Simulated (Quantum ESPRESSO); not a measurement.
# CaO: band edges, effective masses and transport, part 4 of 6

Aim: where do the bands of CaO have their extrema, how heavy are electrons and holes, and what Seebeck coefficient follows?

Quantum ESPRESSO 7.5; DFT PBEsol, scalar-relativistic, plane waves, GBRV ultrasoft pseudopotentials.

So far, gap on the ground-state mesh (eV): step 2 (a first look on a coarse mesh) 3.56; step 3 (relaxing the structure) 3.55. The relaxed cell has a = 4.767 Å (conventional setting).

## 5. Band mesh and path

Transport needs the bands over the whole zone. They are solved at fixed density on 18×18×18 points, with empty bands.

Contents of nscf.in:

```
&CONTROL
  verbosity = 'high'
  calculation = 'nscf'
  prefix      = 'x'
  outdir      = './tmp'
  pseudo_dir  = './pseudo'
/
&SYSTEM
  nbnd = 16
  ibrav       = 0
  nat         = 2
  ntyp        = 2
  ecutwfc     = 45.0
  ecutrho     = 270.0
  occupations = 'fixed'
/
&ELECTRONS
  diago_full_acc = .true.
  diago_thr_init = 1.0d-9
  conv_thr         = 1.0d-12
  mixing_beta      = 0.7
  electron_maxstep = 100
/
ATOMIC_SPECIES
 Ca     40.0780  Ca.upf
 O      15.9990  O.upf
CELL_PARAMETERS angstrom
     0.000000000    2.383642277    2.383642277
     2.383642277    0.000000000    2.383642277
     2.383642277    2.383642277    0.000000000
ATOMIC_POSITIONS crystal
 Ca     0.000000000   0.000000000   0.000000000
 O      0.500000000   0.500000000   0.500000000
K_POINTS automatic
 18 18 18 0 0 0
```

Command:

```bash
> OMP_NUM_THREADS=1 mpirun -n 4 pw.x -nk 4 -in nscf.in > nscf.out
```

Output:

```text
[banner, memory and clock lines left out]
Program PWSCF v.7.5

     Atomic positions and unit cell read from directory:
     ./tmp/x.save/

     Message from routine setup:
     using ibrav=0 with symmetry is DISCOURAGED, use correct ibrav instead

     G-vector sticks info

     bravais-lattice index     =            0
     lattice parameter (alat)  =       6.3702  a.u.
     unit-cell volume          =     182.7889 (a.u.)^3
     number of atoms/cell      =            2
     number of atomic types    =            2
     number of electrons       =        16.00
     number of Kohn-Sham states=           16
     kinetic-energy cutoff     =      45.0000  Ry
     charge density cutoff     =     270.0000  Ry
     Exchange-correlation= SLA  PW   PSX  PSC
                           (   1   4  10   8   0   0   0)

     celldm(1)=   6.370228  celldm(2)=   0.000000  celldm(3)=   0.000000
     celldm(4)=   0.000000  celldm(5)=   0.000000  celldm(6)=   0.000000

     crystal axes: (cart. coord. in units of alat)
               a(1) = (   0.000000   0.707107   0.707107 )
               a(2) = (   0.707107   0.000000   0.707107 )
               a(3) = (   0.707107   0.707107   0.000000 )

     reciprocal axes: (cart. coord. in units 2 pi/alat)
               b(1) = ( -0.707107  0.707107  0.707107 )
               b(2) = (  0.707107 -0.707107  0.707107 )
               b(3) = (  0.707107  0.707107 -0.707107 )

     PseudoPot. # 1 for Ca read from file:
     ./pseudo/Ca.upf
     Pseudo is Ultrasoft + core correction, Zval = 10.0
     Using radial grid of  845 points,  6 beta functions with:
                l(1) =   0
                l(2) =   0
                l(3) =   1
                l(4) =   1
                l(5) =   2
                l(6) =   2
     Q(r) pseudized with  8 coefficients,  rinner =    1.500   1.500   1.500
                                                       1.500   1.500

     PseudoPot. # 2 for O  read from file:
     ./pseudo/O.upf
     Pseudo is Ultrasoft + core correction, Zval =  6.0
     Using radial grid of  737 points,  5 beta functions with:
                l(1) =   0
                l(2) =   0
                l(3) =   1
                l(4) =   1
                l(5) =   2
     Q(r) pseudized with  8 coefficients,  rinner =    0.900   0.900   0.900
                                                       0.900   0.900

     atomic species   valence    mass     pseudopotential
     Ca               10.00    40.07800     Ca( 1.00)
     O                 6.00    15.99900     O ( 1.00)

     48 Sym. Ops., with inversion, found

   Cartesian axes

     site n.     atom                  positions (alat units)
         1        Ca     tau(   1) = (   0.0000000   0.0000000   0.0000000  )
         2        O      tau(   2) = (   0.7071068   0.7071068   0.7071068  )

   Crystallographic axes

     site n.     atom                  positions (cryst. coord.)
         1        Ca     tau(   1) = (  0.0000000  0.0000000  0.0000000  )
         2        O      tau(   2) = (  0.5000000  0.5000000  0.5000000  )

     number of k points=   195
                       cart. coord. in units 2pi/alat
        k(    1) = (   0.0000000   0.0000000   0.0000000), wk =   0.0003429
        k(    2) = (   0.0392837   0.0392837  -0.0392837), wk =   0.0027435
        k(    3) = (   0.0785674   0.0785674  -0.0785674), wk =   0.0027435
        k(    4) = (   0.1178511   0.1178511  -0.1178511), wk =   0.0027435
        k(    5) = (   0.1571348   0.1571348  -0.1571348), wk =   0.0027435
        k(    6) = (   0.1964186   0.1964186  -0.1964186), wk =   0.0027435
        [...]

                       cryst. coord.
        k(    1) = (   0.0000000   0.0000000   0.0000000), wk =   0.0003429
        k(    2) = (  -0.0000000  -0.0000000   0.0555556), wk =   0.0027435
        k(    3) = (  -0.0000000  -0.0000000   0.1111111), wk =   0.0027435
        k(    4) = (   0.0000000   0.0000000   0.1666667), wk =   0.0027435
        k(    5) = (  -0.0000000  -0.0000000   0.2222222), wk =   0.0027435
        k(    6) = (  -0.0000000  -0.0000000   0.2777778), wk =   0.0027435
        [...]

     Dense  grid:    13731 G-vectors     FFT dimensions: (  36,  36,  36)

     Smooth grid:     7391 G-vectors     FFT dimensions: (  27,  27,  27)

     Dynamical RAM for                 wfc:       0.23 MB

     Dynamical RAM for     wfc (w. buffer):       0.23 MB

     Dynamical RAM for           str. fact:       0.42 MB

     Dynamical RAM for           local pot:       0.00 MB

     Dynamical RAM for          nlocal pot:       0.44 MB

     Dynamical RAM for                qrad:       2.64 MB

     Dynamical RAM for          rho,v,vnew:       1.70 MB

     Dynamical RAM for           G-vectors:       0.84 MB

     Dynamical RAM for          h,s,v(r/c):       0.05 MB

     Dynamical RAM for          <psi|beta>:       0.01 MB

     Dynamical RAM for                 psi:       0.46 MB

     Dynamical RAM for                hpsi:       0.46 MB

     Dynamical RAM for                spsi:       0.46 MB

     Dynamical RAM for      wfcinit/wfcrot:       0.46 MB

     Dynamical RAM for           addusdens:       9.95 MB

     Check: negative core charge=   -0.000003

     The potential is recalculated from file :
     ./tmp/x.save/charge-density

     Starting wfcs are   14 randomized atomic wfcs +    2 random wfcs

     Band Structure Calculation
     Davidson diagonalization with overlap

     Computing kpt #:     1  of    49 on this pool

     Computing kpt #:     2  of    49 on this pool

     Computing kpt #:     3  of    49 on this pool

     Computing kpt #:     4  of    49 on this pool

     Computing kpt #:     5  of    49 on this pool

     Computing kpt #:     6  of    49 on this pool

     Computing kpt #:     7  of    49 on this pool

     Computing kpt #:     8  of    49 on this pool

     Computing kpt #:     9  of    49 on this pool

     Computing kpt #:    10  of    49 on this pool

     Computing kpt #:    11  of    49 on this pool

     Computing kpt #:    12  of    49 on this pool

     Computing kpt #:    13  of    49 on this pool

     Computing kpt #:    14  of    49 on this pool

     Computing kpt #:    15  of    49 on this pool

     Computing kpt #:    16  of    49 on this pool

[...]
Computing kpt #:    42  of    49 on this pool

     Computing kpt #:    43  of    49 on this pool

     Computing kpt #:    44  of    49 on this pool

     Computing kpt #:    45  of    49 on this pool

     Computing kpt #:    46  of    49 on this pool

     Computing kpt #:    47  of    49 on this pool

     Computing kpt #:    48  of    49 on this pool

     Computing kpt #:    49  of    49 on this pool

     ethr =  1.00E-09,  avg # of iterations = 17.9

     End of band structure calculation

          k = 0.0000 0.0000 0.0000 (   941 PWs)   bands (ev):

   -29.3896 -10.2128 -10.2128 -10.2128  -7.5391   7.9014   7.9014   7.9014
    12.6983  14.1737  14.1737  14.1737  15.7535  15.7535  22.7999  30.6611

          k = 0.0393 0.0393-0.0393 (   941 PWs)   bands (ev):

   -29.3861 -10.2674 -10.2145 -10.2145  -7.4826   7.7770   7.8543   7.8543
    12.8515  14.1574  14.2296  14.2296  15.8337  15.8337  22.9475  30.4012

          k = 0.0786 0.0786-0.0786 (   926 PWs)   bands (ev):

   -29.3759 -10.4140 -10.2196 -10.2196  -7.3308   7.4498   7.7233   7.7233
    13.2623  14.1286  14.3934  14.3934  16.0629  16.0629  23.3344  29.7851

          k = 0.1179 0.1179-0.1179 (   917 PWs)   bands (ev):

   -29.3603 -10.6148 -10.2274 -10.2274  -7.1217   7.0109   7.5338   7.5338
    13.8108  14.1512  14.6531  14.6531  16.4114  16.4114  23.7862  29.1506

     [... levels at further points cut ...]
          k =-0.7071 0.3143-0.0000 (   936 PWs)   bands (ev):

   -29.2345 -10.7171 -10.6992 -10.6440  -6.8595   6.5912   6.7650   6.8990
    13.7816  14.7239  16.4933  17.6814  18.0918  21.8268  21.9869  22.7018

     highest occupied, lowest unoccupied level (ev):     7.9014   11.4514

     XML data file, pseudopotentials, collected wavefunctions
```

The job ended after 5.3 s (4 MPI ranks of Arm Neoverse V2, shared host; peak memory 0.09 GiB).

Numbers from this step:

```yaml
gap_on_the_band_mesh: 3.55 eV
```

## 6. Bands along a path

The levels are followed along a path through the zone.

A path through the symmetry points, for the eye.

bands.in, as its differences from nscf.in of step 5:

```diff
@@ -2,3 +2,3 @@
   verbosity = 'high'
-  calculation = 'nscf'
+  calculation = 'bands'
   prefix      = 'x'
@@ -33,3 +33,12 @@
  O      0.500000000   0.500000000   0.500000000
-K_POINTS automatic
- 18 18 18 0 0 0
+K_POINTS crystal
+ 50
+   0.000000000  0.000000000  0.000000000 1
+   0.062500000  0.000000000  0.062500000 1
+   0.125000000  0.000000000  0.125000000 1
+   0.187500000  0.000000000  0.187500000 1
+   0.250000000  0.000000000  0.250000000 1
+   0.312500000  0.000000000  0.312500000 1
+   0.375000000  0.000000000  0.375000000 1
+   0.437500000  0.000000000  0.437500000 1
+      [... 42 more points cut here ...]
```

Command:

```bash
> OMP_NUM_THREADS=1 mpirun -n 4 pw.x -nk 4 -in bands.in > bands.out
```

Output:

```text
[banner, memory and clock lines left out]
Program PWSCF v.7.5

     Atomic positions and unit cell read from directory:
     ./tmp/x.save/

     Message from routine setup:
     using ibrav=0 with symmetry is DISCOURAGED, use correct ibrav instead

     G-vector sticks info

     bravais-lattice index     =            0
     lattice parameter (alat)  =       6.3702  a.u.
     unit-cell volume          =     182.7889 (a.u.)^3
     number of atoms/cell      =            2
     number of atomic types    =            2
     number of electrons       =        16.00
     number of Kohn-Sham states=           16
     kinetic-energy cutoff     =      45.0000  Ry
     charge density cutoff     =     270.0000  Ry
     Exchange-correlation= SLA  PW   PSX  PSC
                           (   1   4  10   8   0   0   0)

     celldm(1)=   6.370228  celldm(2)=   0.000000  celldm(3)=   0.000000
     celldm(4)=   0.000000  celldm(5)=   0.000000  celldm(6)=   0.000000

     crystal axes: (cart. coord. in units of alat)
               a(1) = (   0.000000   0.707107   0.707107 )
               a(2) = (   0.707107   0.000000   0.707107 )
               a(3) = (   0.707107   0.707107   0.000000 )

     reciprocal axes: (cart. coord. in units 2 pi/alat)
               b(1) = ( -0.707107  0.707107  0.707107 )
               b(2) = (  0.707107 -0.707107  0.707107 )
               b(3) = (  0.707107  0.707107 -0.707107 )

     PseudoPot. # 1 for Ca read from file:
     ./pseudo/Ca.upf
     Pseudo is Ultrasoft + core correction, Zval = 10.0
     Using radial grid of  845 points,  6 beta functions with:
                l(1) =   0
                l(2) =   0
                l(3) =   1
                l(4) =   1
                l(5) =   2
                l(6) =   2
     Q(r) pseudized with  8 coefficients,  rinner =    1.500   1.500   1.500
                                                       1.500   1.500

     PseudoPot. # 2 for O  read from file:
     ./pseudo/O.upf
     Pseudo is Ultrasoft + core correction, Zval =  6.0
     Using radial grid of  737 points,  5 beta functions with:
                l(1) =   0
                l(2) =   0
                l(3) =   1
                l(4) =   1
                l(5) =   2
     Q(r) pseudized with  8 coefficients,  rinner =    0.900   0.900   0.900
                                                       0.900   0.900

     atomic species   valence    mass     pseudopotential
     Ca               10.00    40.07800     Ca( 1.00)
     O                 6.00    15.99900     O ( 1.00)

     48 Sym. Ops., with inversion, found

   Cartesian axes

     site n.     atom                  positions (alat units)
         1        Ca     tau(   1) = (   0.0000000   0.0000000   0.0000000  )
         2        O      tau(   2) = (   0.7071068   0.7071068   0.7071068  )

   Crystallographic axes

     site n.     atom                  positions (cryst. coord.)
         1        Ca     tau(   1) = (  0.0000000  0.0000000  0.0000000  )
         2        O      tau(   2) = (  0.5000000  0.5000000  0.5000000  )

     number of k points=    50
                       cart. coord. in units 2pi/alat
        k(    1) = (   0.0000000   0.0000000   0.0000000), wk =   0.0400000
        k(    2) = (   0.0000000   0.0883883   0.0000000), wk =   0.0400000
        k(    3) = (   0.0000000   0.1767767   0.0000000), wk =   0.0400000
        k(    4) = (  -0.0000000   0.2651650   0.0000000), wk =   0.0400000
        k(    5) = (   0.0000000   0.3535534   0.0000000), wk =   0.0400000
        k(    6) = (   0.0000000   0.4419417  -0.0000000), wk =   0.0400000
        [...]

                       cryst. coord.
        k(    1) = (   0.0000000   0.0000000   0.0000000), wk =   0.0400000
        k(    2) = (   0.0625000   0.0000000   0.0625000), wk =   0.0400000
        k(    3) = (   0.1250000   0.0000000   0.1250000), wk =   0.0400000
        k(    4) = (   0.1875000   0.0000000   0.1875000), wk =   0.0400000
        k(    5) = (   0.2500000   0.0000000   0.2500000), wk =   0.0400000
        k(    6) = (   0.3125000   0.0000000   0.3125000), wk =   0.0400000
        [...]

     Dense  grid:    13731 G-vectors     FFT dimensions: (  36,  36,  36)

     Smooth grid:     7391 G-vectors     FFT dimensions: (  27,  27,  27)

     Dynamical RAM for                 wfc:       0.23 MB

     Dynamical RAM for     wfc (w. buffer):       0.23 MB

     Dynamical RAM for           str. fact:       0.42 MB

     Dynamical RAM for           local pot:       0.00 MB

     Dynamical RAM for          nlocal pot:       0.44 MB

     Dynamical RAM for                qrad:       2.64 MB

     Dynamical RAM for          rho,v,vnew:       1.70 MB

     Dynamical RAM for           G-vectors:       0.84 MB

     Dynamical RAM for          h,s,v(r/c):       0.05 MB

     Dynamical RAM for          <psi|beta>:       0.01 MB

     Dynamical RAM for                 psi:       0.46 MB

     Dynamical RAM for                hpsi:       0.46 MB

     Dynamical RAM for                spsi:       0.46 MB

     Dynamical RAM for      wfcinit/wfcrot:       0.46 MB

     Dynamical RAM for           addusdens:       9.95 MB

     Check: negative core charge=   -0.000003

     The potential is recalculated from file :
     ./tmp/x.save/charge-density

     Starting wfcs are   14 randomized atomic wfcs +    2 random wfcs

     Band Structure Calculation
     Davidson diagonalization with overlap

     Computing kpt #:     1  of    13 on this pool

     Computing kpt #:     2  of    13 on this pool

     Computing kpt #:     3  of    13 on this pool

     Computing kpt #:     4  of    13 on this pool

     Computing kpt #:     5  of    13 on this pool

     Computing kpt #:     6  of    13 on this pool

     Computing kpt #:     7  of    13 on this pool

     Computing kpt #:     8  of    13 on this pool

     Computing kpt #:     9  of    13 on this pool

     Computing kpt #:    10  of    13 on this pool

     Computing kpt #:    11  of    13 on this pool

     Computing kpt #:    12  of    13 on this pool

     Computing kpt #:    13  of    13 on this pool

     ethr =  1.00E-09,  avg # of iterations = 17.6

     End of band structure calculation

          k = 0.0000 0.0000 0.0000 (   941 PWs)   bands (ev):

   -29.3896 -10.2128 -10.2128 -10.2128  -7.5391   7.9014   7.9014   7.9014
    12.6983  14.1737  14.1737  14.1737  15.7535  15.7535  22.7999  30.6611

          k = 0.0000 0.0884 0.0000 (   933 PWs)   bands (ev):

   -29.3837 -10.2888 -10.2225 -10.2225  -7.4477   7.6250   7.8659   7.8659
    12.9383  14.0169  14.3319  14.3319  15.7946  15.9822  23.0482  30.2219

          k = 0.0000 0.1768 0.0000 (   929 PWs)   bands (ev):

   -29.3668 -10.4673 -10.2502 -10.2502  -7.2383   7.0327   7.7784   7.7784
    13.4569  13.6111  14.7714  14.7714  15.9138  16.6086  23.7023  29.2565

          k =-0.0000 0.2652 0.0000 (   925 PWs)   bands (ev):

   -29.3417 -10.6601 -10.2915 -10.2915  -7.0364   6.4787   7.6779   7.6779
    13.0875  14.0326  15.4028  15.4028  16.0983  17.4226  24.5558  28.2048

     [... levels at further points cut ...]
          k = 0.0000 0.7071 0.0000 (   934 PWs)   bands (ev):

   -29.2357 -10.8881 -10.4674 -10.4674  -7.2974   6.5927   7.5292   7.5292
    11.4514  16.1542  16.9850  17.6754  17.6754  19.2311  21.5999  26.0516

     XML data file, pseudopotentials, collected wavefunctions
```

Wall time 2 s (4 MPI ranks); peak memory 0.09 GiB.

The electronic bands at the labelled points (eV, zero at the Fermi or highest occupied level of the dense run; v1 is the highest filled band, c1 the lowest empty one):

```csv
point,v3,v2,v1,c1,c2,c3,c4
Γ,0.00,0.00,0.00,4.80,6.27,6.27,6.27
halfway,-1.74,-0.30,-0.30,4.66,6.72,8.21,8.21
X,-1.31,-0.37,-0.37,3.55,8.25,9.08,9.77
halfway,-1.29,-0.71,-0.51,4.01,8.45,9.11,9.35
U,-1.38,-1.22,-0.81,5.12,8.11,8.78,9.25
jump to K,-1.38,-1.22,-0.81,5.12,8.11,8.78,9.25
halfway,-1.88,-0.98,-0.57,6.13,7.14,7.30,8.19
Γ,0.00,0.00,0.00,4.80,6.27,6.27,6.27
halfway,-1.59,-0.69,-0.69,6.28,6.97,7.28,7.28
L,-2.74,-1.26,-1.26,7.15,8.52,8.52,8.53
halfway,-2.12,-1.16,-1.10,6.82,6.88,8.94,9.15
W,-1.34,-1.07,-1.07,6.35,6.35,8.60,9.78
halfway,-1.27,-0.88,-0.67,4.42,8.44,8.48,9.63
X,-1.31,-0.37,-0.37,3.55,8.25,9.08,9.77
```

The electronic bands as a text plot (rows in eV, shown from -2.7 to 7.9 only):

```
    7.6 |+   +    +        +  ++ ++   ++     ++     +       +
    7.2 |       ++          ++  +           +   ++++++
    6.7 |  ++ ++            ++   ++++    ++++  +     +++   +
    6.3 |++  +             +  +++++  ++++++++++         +++
    5.9 |  ++                    ++++      +               +
    5.4 |  ++                            ++                 +
    5.0 |++  +           ++          ++++
    4.5 |     ++                                             +
    4.1 |       ++     ++                                     +
    3.7 |         +++++                                        ++
    3.2 |
    2.8 |
    2.3 |
    1.9 |
    1.5 |
    1.0 |
    0.6 |
    0.1 |**                          ****
   -0.3 | **************         *****  ****                   **
   -0.8 |  **          ****   *******    ** ***             ***
   -1.2 |          **************          *   ******************
   -1.6 |    ******        *     **         *           **
   -2.1 |                   *****            **       **
   -2.5 |                                      *******
         Γ           X  U|K            Γ         L        W     X
```

On this path the gap is indirect, 3.55 eV, with the valence top at Γ and the conduction bottom at X. The least direct gap is 3.92 eV.

(Part 4 of 6 ends here.)

[Launcher and loader lines and one remark on files are left out of these logs.]

[Logs are printed without paths, hosts, clocks, repeated set-up lines and the standing remarks that a program may print on its own settings, such as how far it seeks lower states.]

[Hosts, paths, dates, database ids (printed as entryN), source tags and the programs' standing remarks are cut or masked in the printed files.]
